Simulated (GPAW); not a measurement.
# Screening of a field by 1T-BiSBr monolayer, part 2 of 2

How does 1T-BiSBr monolayer screen a perpendicular field?

GPAW 26.7.0; GPAW, PAW setups; layer in a repeated cell with vacuum, relaxation of atoms and in-plane cell (the session's first sound run).

So far. Step 5 (Field on): The dipole is now -0.0386 e Å, against 0.0016 in the run without a field.

## 7. Field on

run.py reads:

```python
import json
import numpy as np
from ase import Atoms
from gpaw import GPAW, PW
from gpaw.external import ConstantElectricField

slab = Atoms(
    ['Br', 'Bi', 'S'],
    positions=[
        [2.05180, 1.18461, 7.00000],
        [0.00000, 0.00000, 8.95797],
        [0.00000, 2.36920, 10.35569]],
    cell=[[4.10358, 0.0, 0.0], [-2.05179, 3.55381, 0.0], [0.0, 0.0, 17.3557]],
    pbc=[True, True, False])

slab.calc = GPAW(mode=PW(400), xc='PBE', kpts={'size': (9, 9, 1), 'gamma': True},
                 occupations={'name': 'fermi-dirac', 'width': 0.05}, nbands='160%',
                 convergence={'density': 1e-05}, maxiter=200,
                 poissonsolver={'dipolelayer': 'xy'},
                 external=ConstantElectricField(0.05, [0, 0, 1]),
                 symmetry={'tolerance': 1e-3}, txt='slab.txt')
result = {}
energy = slab.get_potential_energy()
fermi = slab.calc.get_fermi_level()
v = slab.calc.get_electrostatic_potential().mean((0, 1)) - fermi
n = slab.calc.get_pseudo_density().mean((0, 1))
L = slab.cell[2, 2]
z = np.arange(len(v)) * L / len(v)
low, high = slab.positions[:, 2].min(), slab.positions[:, 2].max()
below, above = np.interp([low - 4.8, high + 4.8], z, v)
slopes = [np.interp(x, z, np.gradient(v, z)) for x in (low - 4.8, high + 4.8)]
eps = np.array([[slab.calc.get_eigenvalues(k, s) for k in range(len(slab.calc.get_ibz_k_points()))]
                for s in range(slab.calc.get_number_of_spins())]) - fermi
top, bottom = eps[eps < 0].max(), eps[eps > 0].min()
dipole = slab.get_dipole_moment()[2]
print(f'energy {energy:.4f} eV, Fermi level {fermi:.4f} eV, dipole {dipole:.5f} e A')
print(f'potential 4.8 A off the faces, from the Fermi level: lower {below:.4f} eV, upper {above:.4f} eV')
print(f'slope of the potential there: lower {slopes[0]:.5f}, upper {slopes[1]:.5f} eV/A')
print(f'nearest levels on the mesh: {top:.4f} and {bottom:.4f} eV')
print('magnetic moment', round(slab.get_magnetic_moment(), 3))
result.update(energy=energy, fermi=fermi, dipole=dipole, below=below, above=above, slopes=slopes, edges=[top, bottom],
              z=z.tolist(), v=v.tolist(), n=n.tolist(), positions=slab.positions.tolist(),
              forces=slab.get_forces(apply_constraint=False).tolist(), moments=slab.get_magnetic_moments().tolist())
json.dump(result, open('result.json', 'w'))
```

Launch:

```console
OMP_NUM_THREADS=1 OPENBLAS_NUM_THREADS=1 python run.py
```

Elapsed: 52 s, on 1 thread of Arm Neoverse V2, shared host; peak memory 0.3 GiB.

## 8. In a field

Edit run.py of step 7 so:

```diff
@@ -19,3 +19,3 @@
                  poissonsolver={'dipolelayer': 'xy'},
-                 external=ConstantElectricField(0.05, [0, 0, 1]),
+                 external=ConstantElectricField(0.1, [0, 0, 1]),
                  symmetry={'tolerance': 1e-3}, txt='slab.txt')
```

Run time: 51 s. Hardware: 1 thread; peak memory 0.3 GiB.

Electrostatic potential energy of an electron (without an applied field's), less the Fermi level, planar mean against z:

```
z (Å)  electrostatic potential energy of an electron (without an applied field's), less the Fermi level, planar mean (eV)
  0.0                                                                                                                5.69
  0.5                                                                                                                5.95
  1.0                                                                                                                5.95
  1.5                                                                                                                5.95
  2.0                                                                                                                5.95
  2.5                                                                                                                5.95
  3.0                                                                                                                5.95
  3.5                                                                                                                5.95
  4.0                                                                                                                5.94
  4.5                                                                                                                5.93
  5.0                                                                                                                5.88
  5.5                                                                                                                5.62
  6.0                                                                                                                4.34
  6.5                                                                                                               -1.22
  7.0                                                                                                               -8.97
  7.5                                                                                                               -2.85
  8.0                                                                                                              -0.827
  8.5                                                                                                               -8.19
  9.0                                                                                                               -15.3
  9.5                                                                                                               -7.80
 10.0                                                                                                               -7.00
 10.5                                                                                                               -8.81
 11.0                                                                                                                1.13
 11.5                                                                                                                4.49
 12.0                                                                                                                5.23
 12.5                                                                                                                5.38
 13.0                                                                                                                5.42
 13.5                                                                                                                5.42
 14.0                                                                                                                5.43
 14.5                                                                                                                5.43
 15.0                                                                                                                5.43
 15.5                                                                                                                5.43
 16.0                                                                                                                5.43
 16.5                                                                                                                5.43
 17.0                                                                                                                5.46
```

The dipole is now 0.0420 e Å, against 0.0016 in the run without a field.

## 9. In a field

Edit run.py of step 8 so:

```diff
@@ -19,3 +19,3 @@
                  poissonsolver={'dipolelayer': 'xy'},
-                 external=ConstantElectricField(0.1, [0, 0, 1]),
+                 external=ConstantElectricField(0.2, [0, 0, 1]),
                  symmetry={'tolerance': 1e-3}, txt='slab.txt')
```

It took 51 s on 1 thread; peak memory 0.3 GiB.

The dipole is now 0.0823 e Å, against 0.0016 in the run without a field.

## 10. Field on

Edit run.py of step 9 so:

```diff
@@ -19,3 +19,3 @@
                  poissonsolver={'dipolelayer': 'xy'},
-                 external=ConstantElectricField(0.2, [0, 0, 1]),
+                 external=ConstantElectricField(0.3, [0, 0, 1]),
                  symmetry={'tolerance': 1e-3}, txt='slab.txt')
```

Elapsed: 51 s, on 1 thread; peak memory 0.3 GiB.

Table of electrostatic potential energy of an electron (without an applied field's), less the Fermi level, planar mean by z:

```
z (Å)  electrostatic potential energy of an electron (without an applied field's), less the Fermi level, planar mean (eV)
    0                                                                                                                5.68
    1                                                                                                                6.44
    2                                                                                                                6.44
    3                                                                                                                6.44
    4                                                                                                                6.44
    5                                                                                                                6.37
    6                                                                                                                4.79
    7                                                                                                               -8.66
    8                                                                                                              -0.707
    9                                                                                                               -15.4
   10                                                                                                               -7.26
   11                                                                                                               0.713
   12                                                                                                                4.74
   13                                                                                                                4.91
   14                                                                                                                4.92
   15                                                                                                                4.92
   16                                                                                                                4.92
   17                                                                                                                5.01
```

The dipole is now 0.123 e Å, against 0.0016 in the run without a field.

## 11. The series

The members are put on one axis.

This step: induced dipole against applied field (GPAW 26.7.0).

Table of dipole along the normal by field:

```
field (V/Å)  dipole along the normal (e·Å)
     -0.200                        -0.0790
     -0.100                        -0.0386
     -0.050                        -0.0185
      0.000                        0.00160
      0.050                         0.0219
      0.100                         0.0420
      0.200                         0.0823
      0.300                          0.123
```

## 12. Summary of results

| Item | Value |
| --- | --- |
| work function, upper and lower face (Fermi level placed in the gap by the smearing) | 5.683 and 5.704 eV |
| ionisation energy from the upper face (highest filled level on the mesh) | 6.61 eV |
| electron affinity from the upper face (lowest empty Kohn-Sham level on the mesh) | 4.86 eV |
| dipole along the normal | 0.00160 e Å |
| induced dipole per field | 0.403 e Å per V/Å |
| out-of-plane polarisability per area, α/(ε0 A) | 5.00 Å |

**Reading.** The field induces 0.403 e Å per V/Å, a polarisable thickness α/(ε0 A) of 5.00 Å beside 3.36 Å between the outermost nuclei. A perfect conductor would give the distance between its two image planes; a dielectric of thickness t gives t(1 - 1/ε). The levels nearest the Fermi level on the mesh lie 1.76 eV apart, so the slab is gapped there: the smearing puts the Fermi level inside the gap, and from either face the ionisation energy is the work function plus 0.93 eV. Both are Kohn-Sham levels on the mesh, and semilocal gaps are too small, so the affinity tends to come out too large and the ionisation energy too small. The induced dipole is linear in the field over this range. With elements this heavy, spin-orbit coupling can move band edges by tenths of an eV. The small printed dipole stands for a step of -20 meV from the lower to the upper face, and the probes find -21 meV; values this small are near the numerical noise of both. The layer's cell and atoms come from the relaxation; spin-orbit coupling and temperature are left out.

[Logs are printed without paths, hosts, clocks, repeated set-up lines and the standing remarks that a program may print on its own settings, such as how far it seeks lower states.]

[Hosts, paths, dates, database ids (printed as entryN), source tags and the programs' standing remarks are cut or masked in the printed files.]
